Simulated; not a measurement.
# Pulling apart: C2, between Au (111) faces with pyramids, part 6 of 6

Aim: conductance and force as the electrodes are drawn apart.

DFT PBE, plane waves, PAW; relaxation of a junction, electrodes held but for their tips (the session's first sound run).

So far, conductance of the junction (G₀): step 3 (the open system, displacement 0 Å) 0.225; step 5 (displacement 0.3 Å) 0.219; step 7 (displacement 0.6 Å) 0.208; step 9 (displacement 0.9 Å) 0.189; step 11 (displacement 1.3 Å) 0.142.

### Step 14. The open system, displacement 1.8 Å

This step: DFT PBE, plane waves, PAW; transmission of a junction between electrodes.

The transmission is computed for this geometry in the same way.

input.yaml reads:

```yaml
crystal:
  lattice:
    - [8.8246926292, 0.0, 0.0]
    - [4.4123463146, 7.6424079975, 0.0]
    - [0.0, 0.0, 28.3577452817]
  atoms:
    - { symbol: Au, position: [0.722222222, 0.722222222, 1.0e-10] }
    - { symbol: Au, position: [0.722222222, 0.055555556, 1.0e-10] }
    - { symbol: Au, position: [0.722222222, 0.388888889, 1.0e-10] }
    - { symbol: Au, position: [0.055555556, 0.722222222, 1.0e-10] }
    - { symbol: Au, position: [0.0555555557, 0.0555555557, 1.0e-10] }
    - { symbol: Au, position: [0.0555555557, 0.3888888887, 1.0e-10] }
    - { symbol: Au, position: [0.388888889, 0.722222222, 1.0e-10] }
    - { symbol: Au, position: [0.3888888887, 0.0555555557, 1.0e-10] }
    - { symbol: Au, position: [0.388888889, 0.388888889, 1.0e-10] }
    - { symbol: Au, position: [0.8333333333, 0.8333333333, 0.0846956311] }
    - { symbol: Au, position: [0.833333333, 0.166666667, 0.0846956311] }
    - { symbol: Au, position: [0.833333333, 0.5, 0.0846956311] }
    - { symbol: Au, position: [0.166666667, 0.833333333, 0.0846956311] }
    - { symbol: Au, position: [0.1666666667, 0.1666666667, 0.0846956311] }
    - { symbol: Au, position: [0.166666667, 0.5, 0.0846956311] }
    - { symbol: Au, position: [0.5, 0.833333333, 0.0846956311] }
    - { symbol: Au, position: [0.5, 0.166666667, 0.0846956311] }
    - { symbol: Au, position: [0.5, 0.5, 0.0846956311] }
    - { symbol: Au, position: [0.9444444443, 0.9444444443, 0.1693912621] }
    - { symbol: Au, position: [0.944444444, 0.277777778, 0.1693912621] }
    - { symbol: Au, position: [0.9444444443, 0.6111111113, 0.1693912621] }
    - { symbol: Au, position: [0.277777778, 0.944444444, 0.1693912621] }
    - { symbol: Au, position: [0.277777778, 0.277777778, 0.1693912621] }
    - { symbol: Au, position: [0.277777778, 0.611111111, 0.1693912621] }
    - { symbol: Au, position: [0.6111111113, 0.9444444443, 0.1693912621] }
    - { symbol: Au, position: [0.611111111, 0.277777778, 0.1693912621] }
    - { symbol: Au, position: [0.611111111, 0.611111111, 0.1693912621] }
    - { symbol: Au, position: [0.3937112599, 0.3937112599, 0.2503706322] }
    - { symbol: Au, position: [0.7125774803, 0.3937112599, 0.2503706322] }
    - { symbol: Au, position: [0.3937112599, 0.7125774803, 0.2503706322] }
    - { symbol: Au, position: [0.5, 0.5, 0.3666628405] }
    - { symbol: C, position: [0.5, 0.5, 0.4356106848] }
    - { symbol: C, position: [0.5, 0.5, 0.4796936843] }
    - { symbol: Au, position: [0.5, 0.5, 0.5486415286] }
    - { symbol: Au, position: [0.6062887401, 0.6062887401, 0.6649337369] }
    - { symbol: Au, position: [0.2874225197, 0.6062887401, 0.6649337369] }
    - { symbol: Au, position: [0.6062887401, 0.2874225197, 0.6649337369] }
    - { symbol: Au, position: [0.388888889, 0.388888889, 0.7459131071] }
    - { symbol: Au, position: [0.388888889, 0.722222222, 0.7459131071] }
    - { symbol: Au, position: [0.3888888887, 0.0555555557, 0.7459131071] }
    - { symbol: Au, position: [0.722222222, 0.388888889, 0.7459131071] }
    - { symbol: Au, position: [0.722222222, 0.722222222, 0.7459131071] }
    - { symbol: Au, position: [0.722222222, 0.055555556, 0.7459131071] }
    - { symbol: Au, position: [0.0555555557, 0.3888888887, 0.7459131071] }
    - { symbol: Au, position: [0.055555556, 0.722222222, 0.7459131071] }
    - { symbol: Au, position: [0.0555555557, 0.0555555557, 0.7459131071] }
    - { symbol: Au, position: [0.5, 0.5, 0.8306087381] }
    - { symbol: Au, position: [0.5, 0.833333333, 0.8306087381] }
    - { symbol: Au, position: [0.5, 0.166666667, 0.8306087381] }
    - { symbol: Au, position: [0.833333333, 0.5, 0.8306087381] }
    - { symbol: Au, position: [0.8333333333, 0.8333333333, 0.8306087381] }
    - { symbol: Au, position: [0.833333333, 0.166666667, 0.8306087381] }
    - { symbol: Au, position: [0.166666667, 0.5, 0.8306087381] }
    - { symbol: Au, position: [0.166666667, 0.833333333, 0.8306087381] }
    - { symbol: Au, position: [0.1666666667, 0.1666666667, 0.8306087381] }
    - { symbol: Au, position: [0.611111111, 0.611111111, 0.9153043691] }
    - { symbol: Au, position: [0.6111111113, 0.9444444443, 0.9153043691] }
    - { symbol: Au, position: [0.611111111, 0.277777778, 0.9153043691] }
    - { symbol: Au, position: [0.9444444443, 0.6111111113, 0.9153043691] }
    - { symbol: Au, position: [0.9444444443, 0.9444444443, 0.9153043691] }
    - { symbol: Au, position: [0.944444444, 0.277777778, 0.9153043691] }
    - { symbol: Au, position: [0.277777778, 0.611111111, 0.9153043691] }
    - { symbol: Au, position: [0.277777778, 0.944444444, 0.9153043691] }
    - { symbol: Au, position: [0.277777778, 0.277777778, 0.9153043691] }
kpoints:
  mp_grid: { grid: [4, 4, 1] }
scf:
  occupations: { method: fermi_dirac, width: 0.1 }
hamiltonian:
  xc: pbe
output:
  transmission:
    leads: [[55, 0]]
    e_range: [-0.42, 0.42]
    de: 0.035
    kmesh: [4, 4]
  write_potential: true
  write_density: true
  volumetric_format: npy
```

On the command line:

```bash
$ dft run input.yaml --threads 16 --pin off --max-ram 61440MiB --backend cuda --events-out ev --progress --plain --runs-dir out --max-vram 78GiB
```

Numbers of over 12 decimals in the logs are rounded to 6 here.

What it wrote:

```text
[...]
Crystal: 64 atoms, lattice volume = 1912.500 Å³
Basis set: ecut = 420 eV, 37445 PW (Γ)
Bands: 712, of which v1, the nominal top of the filled ones, is band 593 counted from 1 (592 counted from 0)
Symmetry: 12 space group operations
[...]
k-points: 4 of 16
[...]
transmission: 172 of 172 steps passed
[...]
SCF converged after 18 iterations
[...]
--- Transmission ---
  basis      : 595 plane waves across, 43 finite elements along
  points     : 4, standing for a mesh of 4 x 4
  on the GPU : 4 of these points
[...]
filled         : 1.6 meV under the level at which it is neutral
    channels       : 7.687500e0 a spin
[...]
junction   : crystal 0 to crystal 0, -0.50 to 25.45 Å
    transmission   : 6.530661e-2 a spin
[...]
resistance     : 1.2786e-1 Ω µm² beyond half of each lead's own
```

The job ended after 59 s (1 × NVIDIA GB200 with 16 threads of Arm Neoverse V2, shared host; peak memory 6.2 GiB; 6.8 min of CPU time).

Transmission, one spin against energy, zero at the Fermi level:

```tsv
energy (eV)	transmission, one spin
-0.420	0.0992
-0.385	0.206
-0.350	1.10
-0.315	0.783
-0.280	0.206
-0.245	0.111
-0.210	0.0830
-0.175	0.0677
-0.140	0.0605
-0.105	0.0578
-0.070	0.0566
-0.035	0.0592
0.000	0.0653
0.035	0.0743
0.070	0.0845
0.105	0.0923
0.140	0.0960
0.175	0.0957
0.210	0.0873
0.245	0.0958
0.280	0.107
0.315	0.133
0.350	0.183
0.385	0.243
0.420	0.286
```

The conductance is 0.0675 G₀. The conductance is 0.48 times that of the last run that gave one. The lead's Hamiltonian steps by 34.7 meV, which the program calls too much for a lead. The largest term of the program's error estimate is 294 %, from the steps of its leads' Hamiltonians or their offsets.

### Step 15. The series together

Times are for 1 × NVIDIA GB200 with 16 threads of Arm Neoverse V2, shared host. The runs compared:

```tsv
no.	displacement (Å)	conductance at 300 K (G₀)	time	memory (GiB)
1	0	0.2246	52 s	6.5
2	0.3	0.2191	53 s	6.4
3	0.6	0.2082	56 s	6.1
4	0.9	0.1887	55 s	6.7
5	1.3	0.1418	53 s	7.1
6	1.8	0.06748	59 s	6.2
```

The runs together. Table of transmission by energy, zero at the Fermi level:

```tsv
energy (eV)	0	0.3	0.6	0.9	1.3	1.8
-0.420	0.440	0.669	1.54	1.52	0.323	0.0992
-0.385	0.373	0.481	0.804	1.84	0.894	0.206
-0.350	0.327	0.380	0.505	0.836	2.00	1.10
-0.315	0.294	0.320	0.370	0.465	0.708	0.783
-0.280	0.269	0.279	0.297	0.319	0.330	0.206
-0.245	0.251	0.253	0.254	0.249	0.213	0.111
-0.210	0.245	0.243	0.237	0.220	0.169	0.0830
-0.175	0.233	0.229	0.220	0.197	0.140	0.0677
-0.140	0.228	0.225	0.215	0.190	0.128	0.0605
-0.105	0.229	0.226	0.217	0.193	0.127	0.0578
-0.070	0.226	0.223	0.214	0.193	0.130	0.0566
-0.035	0.226	0.222	0.213	0.193	0.139	0.0592
0.000	0.225	0.220	0.209	0.190	0.145	0.0653
0.035	0.222	0.216	0.204	0.185	0.146	0.0743
0.070	0.219	0.211	0.199	0.180	0.145	0.0845
0.105	0.215	0.206	0.193	0.175	0.142	0.0923
0.140	0.211	0.200	0.185	0.167	0.138	0.0960
0.175	0.205	0.192	0.176	0.157	0.130	0.0957
0.210	0.191	0.174	0.155	0.136	0.111	0.0873
0.245	0.238	0.225	0.206	0.179	0.134	0.0958
0.280	0.297	0.297	0.288	0.257	0.178	0.107
0.315	0.357	0.371	0.373	0.350	0.255	0.133
0.350	0.394	0.409	0.411	0.397	0.331	0.183
0.385	0.404	0.410	0.407	0.397	0.362	0.243
0.420	0.391	0.386	0.376	0.367	0.355	0.286
```

### Step 16. Results

- conductance at 0 Å: 0.225 G₀
- conductance at 0.3 Å: 0.219 G₀
- conductance at 0.6 Å: 0.208 G₀
- conductance at 0.9 Å: 0.189 G₀
- conductance at 1.3 Å: 0.142 G₀
- conductance at 1.8 Å: 0.0675 G₀
- largest mean force between two steps, from the relaxed energies: 2.67 nN

Along the trace the conductance goes from 0.225 G₀ to 0.0675 G₀. The mean force, from the relaxations' energies at zero smearing, peaks at 2.67 nN between 0.6 and 0.9 Å, and it has not fallen to half of that by the last step, so the contact still bears load. From the first step to the last, the distance that grows most is that between a tip atom and the electrode behind it, from 2.87 to 3.68 Å. Only 10 atoms are free, and every relaxation keeps 12 symmetry operations or more, which bars some slips and sideways moves. On the relaxations' thin mesh such forces are good to some tenths of a nN. Each step is relaxed from the one before without thermal motion; a real trace also samples thermal rearrangements. Transport is coherent and elastic here: the atoms are frozen, so scattering by vibrations plays no part. The free region is short: held atoms still bear up to 0.5 eV/Å after a relaxation. Spin-orbit coupling is left out, which matters for the bands of heavy atoms. In 6 runs the program finds the step of the lead's Hamiltonian too large, so longer leads may change the transmission. One term of the program's error estimate for a conductance, of a junction or of the perfect wire, reaches 294 % in this session.

[Logs are printed without paths, hosts, clocks, repeated set-up lines and the standing remarks that a program may print on its own settings, such as how far it seeks lower states.]

[Hosts, paths, dates, database ids (printed as entryN), source tags and the programs' standing remarks are cut or masked in the printed files.]
